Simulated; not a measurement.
# Simulated STM of Pt(110) with every third atom of each close-packed row removed, part 3 of 3

What would an STM show on Pt(110) with every third atom of each close-packed row removed at several biases?

Plane-wave DFT, PBE-D3(BJ), built-in PAW (the session's first sound run).

So far, work function, upper face (eV): step 2 (relaxation) 5.11; step 3 (band densities for the images) 5.08.

## Step 4: The same run with other settings

Level of this step: plane-wave DFT, PBE-D3(BJ), built-in PAW; Tersoff-Hamann images.

A run with a changed input: it repeats the earlier run that gave the images with kpoints.mp_grid.grid from [16, 8, 1] to [4, 2, 1]; its output block differs too.

Contents of input.yaml:

```yaml
crystal:
  lattice:
    - [3.92, 0.0, 0.0]
    - [0.0, 8.3155757468, 0.0]
    - [0.0, 0.0, 22.5437171645]
  atoms:
    - { symbol: Pt, position: [0.0, 1.7e-09, 0.3770451846] }
    - { symbol: Pt, position: [0.0, 0.3333333317, 0.3770451846] }
    - { symbol: Pt, position: [0.0, 0.6666666667, 0.3770451846] }
    - { symbol: Pt, position: [0.5, 0.1666666667, 0.4385225923] }
    - { symbol: Pt, position: [0.5, 0.5000000017, 0.4385225923] }
    - { symbol: Pt, position: [0.5, 0.8333333317, 0.4385225923] }
    - { symbol: Pt, position: [0.0, -0.0026989838, 0.4983367347] }
    - { symbol: Pt, position: [0.0, 0.3360323171, 0.4983367347] }
    - { symbol: Pt, position: [0.0, 0.6666666667, 0.5067141992] }
    - { symbol: Pt, position: [0.5, 0.1666666667, 0.5639470446] }
    - { symbol: Pt, position: [0.5, 0.5078347059, 0.5681184204] }
    - { symbol: Pt, position: [0.5, 0.8254986274, 0.5681184204] }
    - { symbol: Pt, position: [0.0, -0.002216934, 0.6159580164] }
    - { symbol: Pt, position: [0.0, 0.3355502674, 0.6159580164] }
kpoints:
  mp_grid: { grid: [4, 2, 1] }
hamiltonian:
  xc: pbe
  dispersion: d3bj
scf:
  occupations: { method: fermi_dirac, width: 0.05 }
  convergence: { dr2_threshold: 1.0e-09 }
  n_extra_bands: 28
efield:
  axis: 3
  dipole_correction: true
  ramp_position: 0.97
  ramp_width: 0.06
output:
  band_densities: [{ e_range: [-0.7, 0] }, { e_range: [0, 0.7] }]
  write_potential: true
  write_density: true
  volumetric_format: npy
```

Started as:

```console
$ dft run input.yaml --threads 4 --pin off --max-ram 6144MiB --backend cpu --events-out ev --progress --plain --runs-dir out
```

Numbers of over 12 decimals in the logs are rounded to 6 here.

Output:

```text
[...]
Crystal: 14 atoms, lattice volume = 734.859 Å³
Basis set: ecut = 420 eV, 14389 PW (Γ)
Bands: 154, of which v1, the nominal top of the filled ones, is band 126 counted from 1 (125 counted from 0)
Symmetry: 4 space group operations
[...]
k-points: 6 of 8
[...]
SCF iter   1: F=—  HF=-175321.469144 eV  |F-HF|=—  |Δ(HF+E_count)|=         —  Δρ=7.89e-3  dr2=2.84e0  ethr=1.77e-3  p=-0.014 e·Å  D=-3.41e-3 V/Å  ΔV_dip=0.08 eV  dr2_dipole=7.93e-1  V_vac-E_F(+/−)=5.11/5.03 eV  ⟨swp⟩=8.3  Hψ=3893  notcnv=0  defer=47
[...]
SCF iter  14: F=-175321.407252 eV  HF=-175321.407252 eV  |F-HF|=1.98e-9  |Δ(HF+E_count)|=   1.51e-8  Δρ=1.62e-7  dr2=3.11e-10  ethr=1.00e-12  p=0.019 e·Å  D=4.58e-3 V/Å  ΔV_dip=-0.10 eV  dr2_dipole=1.24e-12  V_vac-E_F(+/−)=5.10/5.20 eV  ⟨swp⟩=14.8  Hψ=3386  notcnv=0
SCF 1 converged in 14 iterations: F = -175321.407252 eV  dr2 = 3.11e-10
[...]
SCF converged after 14 iterations
Free energy (F): -175321.407252 eV
[...]
Internal energy: -175321.205843 eV  (E = F + TS)
E sigma→0 (E₀):  -175321.306547 eV
Entropy (-TS):   -0.201409 eV (-14.386 meV/atom)
Fermi energy:    2.971372 eV
Dipole field:    D = 0.004575 V/Å  (p = 0.018578 e·Å, saw-weighted, corrected)
Work function:   Φ+ = 5.1010 eV   Φ− = 5.2041 eV
[...]
--- Band table (eV; the first three rows and the last of 6) ---
  k-point 0: bands = [... 122 lower, 2.7527, 2.7743, 2.7847, 2.8933, 3.0992, 3.1497, 3.2400, 3.2428, ... 24 higher]
  k-point 1: bands = [... 122 lower, 2.7944, 2.7944, 2.8961, 3.0822, 3.1011, 3.1273, 3.2716, 3.4503, ... 24 higher]
  k-point 2: bands = [... 122 lower, 2.6918, 2.7092, 2.8373, 2.9039, 2.9217, 3.0306, 3.1251, 3.1410, ... 24 higher]
  k-point 5: bands = [... 122 lower, 2.8431, 2.8446, 2.9713, 3.0164, 3.1162, 3.1473, 3.2262, 3.2267, ... 24 higher]
--- Band densities, each state counted as filled ---
  window                                       electrons  max residual (eV)  cut levels
  e_range: [-0.7, 0]                           20.250000             2.1e-6           0
  e_range: [0, 0.7]                             9.250000             3.6e-4           0
```

Run time: 23 s. Hardware: 4 threads of Arm Neoverse V2, shared host; peak memory 2 GiB; 84 s of CPU time.

```csv
quantity,this run,earlier run,difference
"work function, upper face (eV)",5.101,5.082,0.019
"work function, lower face (eV)",5.204,5.219,-0.015
dipole along the normal (e·Å),0.01858,0.02474,-0.0062
decay constant at -0.7 V (Å⁻¹),1.344,1.346,-0.0013
"corrugation at -0.7 V, setpoint from 3.5 Å (Å)",1.372,1.155,0.22
decay constant at +0.7 V (Å⁻¹),1.157,1.154,0.0027
"corrugation at +0.7 V, setpoint from 3.5 Å (Å)",1.042,1.045,-0.0022
```

What moves beyond 0.01 in its unit (for the dipole 0.5 % and 5e-5 e·Å, for corrugations under 0.1 Å a tenth of their size): dipole along the normal (-0.00616 e·Å), corrugation at -0.7 V, setpoint from 3.5 Å (+0.217 Å), work function, upper face (+0.0188 eV) and work function, lower face (-0.0154 eV).

The change shows in the results, which are not taken further.

## Step 5: A changed input

Another changed input: it repeats the earlier run that gave the images with basis.ecutwfc to 200 eV, scf.algorithm to direct_min, scf.occupations.method from fermi_dirac to gaussian and scf.occupations.width from 0.05 to 0.001; its output block differs too.

input.yaml: that of step 4 with these lines changed.

```diff
@@ -21,3 +21,3 @@
 kpoints:
-  mp_grid: { grid: [4, 2, 1] }
+  mp_grid: { grid: [16, 8, 1] }
 hamiltonian:
@@ -26,5 +26,6 @@
 scf:
-  occupations: { method: fermi_dirac, width: 0.05 }
+  occupations: { method: gaussian, width: 0.001 }
   convergence: { dr2_threshold: 1.0e-09 }
   n_extra_bands: 28
+  algorithm: direct_min
 efield:
@@ -39 +40,3 @@
   volumetric_format: npy
+basis:
+  ecutwfc: "200 eV"
```

Output:

```text
Warning: basis.ecutwfc = 200 eV is below the records' recommended 420 eV, and the density's cutoff is lower with it unless basis.ecutrho_ratio is high enough to keep the records' density cutoff: compare with a run at a higher cutoff
[...]
Crystal: 14 atoms, lattice volume = 734.859 Å³
Basis set: ecut = 200 eV, 4753 PW (Γ)
Bands: 154, of which v1, the nominal top of the filled ones, is band 126 counted from 1 (125 counted from 0)
Symmetry: 4 space group operations
[...]
k-points: 45 of 128
[...]
SCF iter   1: F=—  HF=-175182.749691 eV  |F-HF|=—  |Δ(HF+E_count)|=         —  Δρ=8.81e-2  dr2=3.99e1  ethr=1.77e-3  p=-0.014 e·Å  D=-3.42e-3 V/Å  ΔV_dip=0.08 eV  dr2_dipole=5.81e-1  V_vac-E_F(+/−)=4.31/4.23 eV  ⟨swp⟩=15.3  Hψ=30803  notcnv=1
[...]
SCF iter  14: F=-175170.252039 eV  HF=-175170.252039 eV  |F-HF|=1.16e-10  |Δ(HF+E_count)|=  8.73e-11  Δρ=7.74e-8  dr2=7.65e-11  ethr=6.54e-12 (applied; sched 1.00e-12)  p=0.016 e·Å  D=4.01e-3 V/Å  ΔV_dip=-0.09 eV  dr2_dipole=5.47e-15  V_vac-E_F(+/−)=5.63/5.73 eV  ⟨swp⟩=2.4  Hψ=12624  notcnv=1
WARN: efield: at this solve's end the planar-averaged density reaches 8.84e-5 e/Å³ inside the ramp window [0.9256, 0.0744] (bound 1e-5 e/Å³), and 5.68e-5 e/Å³ on another of its planes; by the running means of the window's planes the mean density over a ramp is at most 8.79e-5 e/Å³, which is held to the bound (the quickstart, § The vacuum guard, A window that rings); the window's nearer edge stands 6.82 Å from this so [...]
SCF 1 converged in 14 iterations: F = -175170.252039 eV  dr2 = 7.65e-11
[...]
SCF converged after 14 iterations
Stability not checked: this state was not tested for a lower state beside it, because a direct minimisation reached the state, and no test of it is asked (direct_minimisation; see scf.lower_state_search)
Free energy (F): -175170.252039 eV
[...]
Internal energy: -175170.251933 eV  (E = F + TS)
E sigma→0 (E₀):  -175170.251986 eV
Entropy (-TS):   -0.000106 eV (-0.008 meV/atom)
Fermi energy:    2.700226 eV
Dipole field:    D = 0.004009 V/Å  (p = 0.016281 e·Å, saw-weighted, corrected)
Work function:   Φ+ = 5.6346 eV (in doubt: plateau slope 2.3e-2 eV/Å)   Φ− = 5.7284 eV (in doubt: plateau slope 2.1e-2 eV/Å)
[...]
Vacuum region:   at the solve's end the planar-averaged density reaches 8.84e-5 e/Å³ inside the ramp window [0.9256, 0.0744] (bound 1e-5 e/Å³), and 5.68e-5 e/Å³ on another of its planes; by the running means of the window's planes the mean density over a ramp is at most 8.79e-5 e/Å³, which is held to the bound (the quickstart, § The vacuum guard, A window that rings)
[...]
--- Band table (eV; the first three rows and the last of 45) ---
  k-point 0: bands = [... 122 lower, 2.4588, 2.4859, 2.5061, 2.6278, 2.7113, 2.7811, 2.8475, 2.8736, ... 24 higher]
  k-point 1: bands = [... 122 lower, 2.5074, 2.5404, 2.5986, 2.7210, 2.7350, 2.8539, 2.8673, 2.8745, ... 24 higher]
  k-point 2: bands = [... 122 lower, 2.5027, 2.5232, 2.6503, 2.6954, 2.7275, 2.8220, 2.9415, 3.0440, ... 24 higher]
  k-point 44: bands = [... 122 lower, 2.6403, 2.6443, 2.6873, 2.7465, 2.7804, 2.7903, 3.0255, 3.0478, ... 24 higher]
--- Band densities, each state counted as filled ---
  window                                       electrons  max residual (eV)  cut levels
  e_range: [-0.7, 0]                           20.921875             1.2e-6           0
  e_range: [0, 0.7]                            10.187500             5.0e-4           0
```

Wall time 12 min (4 threads); peak memory 4.4 GiB.

```csv
quantity,this run,earlier run,difference
"work function, upper face (eV)",5.635,5.082,0.55
"work function, lower face (eV)",5.728,5.219,0.51
dipole along the normal (e·Å),0.01628,0.02474,-0.0085
decay constant at -0.7 V (Å⁻¹),1.332,1.346,-0.014
"corrugation at -0.7 V, setpoint from 3.5 Å (Å)",1.045,1.155,-0.11
decay constant at +0.7 V (Å⁻¹),1.134,1.154,-0.020
"corrugation at +0.7 V, setpoint from 3.5 Å (Å)",1.025,1.045,-0.019
```

What moves beyond 0.01 in its unit (for the dipole 0.5 % and 5e-5 e·Å, for corrugations under 0.1 Å a tenth of their size): dipole along the normal (-0.00846 e·Å), work function, upper face (+0.552 eV), work function, lower face (+0.509 eV), corrugation at -0.7 V, setpoint from 3.5 Å (-0.111 Å) and decay constant at +0.7 V (-0.0203 Å⁻¹), among others.

With this change the program also warns of density in the ramp of the sawtooth; these numbers are not the system's.

## Step 6: Outcome

```
work function                                                         : 5.08 eV
filled states, sample bias -0.2 V, setpoint the mean density at 3.5 Å : corrugation 1.6 Å, highest over Pt
filled states, sample bias -0.7 V, setpoint the mean density at 3.5 Å : corrugation 1.2 Å, highest over Pt
filled states, sample bias -1.5 V, setpoint the mean density at 3.5 Å : corrugation 0.83 Å, highest over Pt
empty states, sample bias +0.2 V, setpoint the mean density at 3.5 Å  : corrugation 1.2 Å, highest over Pt
empty states, sample bias +0.7 V, setpoint the mean density at 3.5 Å  : corrugation 1.0 Å, highest over Pt
empty states, sample bias +1.5 V, setpoint the mean density at 3.5 Å  : corrugation 0.94 Å, highest over Pt
```

**Reading.** The bright spots lie over Pt in the filled states and over Pt in the empty states, with corrugations from 0.83 to 1.6 Å. Between 3 and 5 Å the density falls as exp(−2κz) with κ from 1.15 to 1.35 Å⁻¹, so the current drops by a factor of 10 to 15 per ångström. The Tersoff-Hamann model takes an s-wave tip and leaves out forces between tip and sample. The in-plane cell was held at the value typed in, not relaxed. Spin-orbit coupling is left out, which matters for the bands of elements this heavy.

[Logs are printed without paths, hosts, clocks, repeated set-up lines and the standing remarks that a program may print on its own settings, such as how far it seeks lower states.]

[Hosts, paths, dates, database ids (printed as entryN), source tags and the programs' standing remarks are cut or masked in the printed files.]
